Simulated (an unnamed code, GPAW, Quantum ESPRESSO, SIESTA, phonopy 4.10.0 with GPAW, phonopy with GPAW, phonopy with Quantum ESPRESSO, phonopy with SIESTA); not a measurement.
# MgSi3 (Pm-3m): frozen phonons in the unit cell, part 2 of 2

Wanted: relaxed cell and Γ modes of MgSi3 (Pm-3m), from more than one program.

Quantum ESPRESSO 7.5; DFT LDA, scalar-relativistic, plane waves, PseudoDojo norm-conserving pseudopotentials (first level; the others are named where they enter).

So far, highest optical zone-centre mode (no LO-TO term) (cm⁻¹): step 5 (force constants by phonopy, Quantum ESPRESSO LDA (own cell)) 314; step 8 (from forces to phonons, SIESTA LDA SZP (own cell)) 319.

The structure was built from a prototype and need not be the compound's stable phase.

## Step 10: Forces on displaced atoms, GPAW LDA szp(dzp)

Atomic orbitals (szp(dzp)) on a grid make a smaller and less complete basis than plane waves.

This step: DFT LDA, scalar-relativistic, numerical atomic orbitals (szp(dzp)), GPAW PAW setups (GPAW 26.7.0).

The input, forces.py:

```python
import os
import numpy as np
from ase.io import read, write
from gpaw import GPAW, FermiDirac
from glob import glob
from ase.parallel import parprint, world

def calculator(label):
    return GPAW(mode='lcao', basis='szp(dzp)', h=0.14, xc='LDA', kpts={'size': (10, 10, 10), 'gamma': True},
                occupations=FermiDirac(0.1), convergence={'density': 1e-7}, maxiter=200, txt=label + '.txt')

forces = []
for name in sorted(glob('POSCAR-*')):
    atoms = read(name, format='vasp')
    atoms.calc = calculator(name.replace('POSCAR', 'disp'))
    forces.append(atoms.get_forces())
    parprint(name, 'energy', round(atoms.get_potential_energy(), 6), 'eV  largest force', round(float(abs(forces[-1]).max()), 5), 'eV/A', flush=True)
if world.rank == 0:
    np.save('forces.npy', np.array(forces))
```

The input, POSCAR:

```
Mg Si
 1.0000000000000000
     3.9310825999999977    0.0000000000000000    0.0000000000000000
     0.0000000000000000    3.9310825999999977    0.0000000000000000
     0.0000000000000000    0.0000000000000000    3.9310825999999977
 Mg  Si 
   1   3
Direct
  0.0000000000000000  0.0000000000000000  0.0000000000000000
  0.0000000000000000  0.5000000000000000  0.5000000000000000
  0.5000000000000000  0.0000000000000000  0.5000000000000000
  0.5000000000000000  0.5000000000000000  0.0000000000000000
```

The input, displace.py:

```python
import phonopy
from phonopy.interface.calculator import read_crystal_structure, write_supercells_with_displacements

cell, info = read_crystal_structure('POSCAR', interface_mode='vasp')
ph = phonopy.Phonopy(cell, supercell_matrix=[1, 1, 1], primitive_matrix='P')
ph.generate_displacements(distance=0.03)
write_supercells_with_displacements('vasp', ph.supercell, ph.supercells_with_displacements)
ph.save('phonopy_disp.yaml')
print(len(ph.supercells_with_displacements), 'displaced supercells of', len(ph.supercell), 'atoms')
```

The run is started by

```bash
> python displace.py
> mpirun -n 4 gpaw python forces.py
```

Hardware: 4 MPI ranks of Arm Neoverse V1, shared host.

Worked out from the results:

- net force left over, by displaced cell: 0.00162, 0.00366 eV/Å

The largest force components lie between 0.069 and 0.15 eV/Å.

## Step 11: Force constants by phonopy, GPAW LDA szp(dzp)

The input, phonons.py:

```python
import numpy as np
import phonopy

ph = phonopy.load('phonopy_disp.yaml', produce_fc=False, is_nac=False)
f = np.load('forces.npy')
ph.forces = f - f.mean(axis=1, keepdims=True)
ph.produce_force_constants()
ph.symmetrize_force_constants()
ph.run_qpoints([[0, 0, 0]])
print('THz', np.round(ph.qpoints.frequencies[0], 3))
ph.set_irreps([0, 0, 0], degeneracy_tolerance=0.05)
ph.show_irreps()
```

The run is started by

```bash
> python phonons.py
```

Numbers from this step:

```
highest optical zone-centre mode (no LO-TO term) : 312.1 cm⁻¹
lowest optical zone-centre mode                  : -121.1 cm⁻¹
```

No LO-TO term; unit eigenvectors of the mass-weighted matrix. Modes at Γ, with each element's share of the kinetic energy (negative means imaginary):

```csv
mode,frequency (cm⁻¹),symmetry,Mg %,Si %
1,-121.1,T1u,17,83
2,-121.1,T1u,17,83
3,-121.1,T1u,17,83
4,0.0,T1u,22,78
5,0.0,T1u,22,78
6,0.0,T1u,22,78
7,100.1,T2u,0,100
8,100.1,T2u,0,100
9,100.1,T2u,0,100
10,312.1,T1u,61,39
11,312.1,T1u,61,39
12,312.1,T1u,61,39
```

The highest optical mode goes from 314.2 cm⁻¹ in the first level to 312.1 cm⁻¹ in the same cell.

## Step 12: The two compared: Quantum ESPRESSO LDA PseudoDojo 76 (own cell) and GPAW LDA szp(dzp)

Numbers from this step:

```
root-mean-square difference : 20.78 cm⁻¹
largest difference          : 35.15 cm⁻¹
```

Optical modes, paired by symmetry label. Frequencies side by side, by row:

| q (reciprocal lattice) | mode | Quantum ESPRESSO LDA PseudoDojo 76 (own cell) (cm⁻¹) | GPAW LDA szp(dzp) (cm⁻¹) |
| --- | --- | --- | --- |
| 0 0 0 | 1 | -128.6 | -121.1 |
| 0 0 0 | 2 | -128.6 | -121.1 |
| 0 0 0 | 3 | -128.6 | -121.1 |
| 0 0 0 | 7 | 135.3 | 100.1 |
| 0 0 0 | 8 | 135.3 | 100.1 |
| 0 0 0 | 9 | 135.3 | 100.1 |
| 0 0 0 | 10 | 314.2 | 312.1 |
| 0 0 0 | 11 | 314.2 | 312.1 |
| 0 0 0 | 12 | 314.2 | 312.1 |

The largest difference on the solved modes is 35.1 cm⁻¹, 11 % of the first level's highest frequency, on a mode that goes from 135 to 100 cm⁻¹.

## Step 13: All levels side by side

Results are set side by side.

Optical modes at the zone centre, no LO-TO term. Levels:

```csv
level,volume (Å³/atom),highest (cm⁻¹),median (cm⁻¹),lowest optical (cm⁻¹),imaginary modes
Quantum ESPRESSO LDA PseudoDojo 76 (own cell),15.19,314.2,135.3,-128.6,3
SIESTA LDA SZP (own cell),15.97,319,120.8,-99,3
GPAW LDA szp(dzp),15.19,312.1,100.1,-121.1,3
```

The highest mode spans 312.1 to 319.0 cm⁻¹ over the rows.

## Step 14: Outcome

* space group after relaxation: Pm-3m
* highest and lowest optical mode, Quantum ESPRESSO LDA PseudoDojo 76 (own cell): 314 and -129 cm⁻¹
* highest and lowest optical mode, SIESTA LDA SZP (own cell): 319 and -99 cm⁻¹
* highest and lowest optical mode, GPAW LDA szp(dzp): 312 and -121 cm⁻¹
* highest optical zone-centre mode (no LO-TO term) (first level): 314.2 cm⁻¹

What this shows: With Quantum ESPRESSO LDA the optical modes of MgSi3 at the zone centre run from 129i to 314 cm⁻¹, so the structure is a saddle point at this level. In the first level's cell, GPAW LDA szp(dzp) misses Quantum ESPRESSO LDA PseudoDojo 76 by 6.6 % of its highest frequency (root mean square). Each in its own relaxed cell, SIESTA LDA SZP misses Quantum ESPRESSO LDA PseudoDojo 76 by 6.1 % of its highest frequency (root mean square). SIESTA LDA SZP (own cell) and GPAW LDA szp(dzp) stand 5.7 % apart by the same measure. Imaginary modes count as negative numbers here; near zero a small change of the force constants moves a frequency far, so these shares overstate differences in soft modes and another measure could rank the levels otherwise. Every level has imaginary modes at the zone centre, so this structure is a saddle point. These are harmonic frequencies at zero temperature: anharmonic shifts and linewidths and thermal expansion are left out. In a metal the frequencies hang on the k mesh and the smearing, most of all near Kohn anomalies. The unnamed code's run uses PAW files made for PBE under another functional. The structure is a hypothetical one, built on a prototype. The electrons are smeared by 0.1 eV in the forces, which acts like an electron temperature; in a metal or semimetal, modes can move by several per cent with it and with the k mesh.

[Host names and launcher messages were left out of these logs when they were recorded.]

[Logs are printed without paths, hosts, clocks, repeated set-up lines and the standing remarks that a program may print on its own settings, such as how far it seeks lower states.]

[Hosts, paths, dates, database ids (printed as entryN), source tags and the programs' standing remarks are cut or masked in the printed files.]
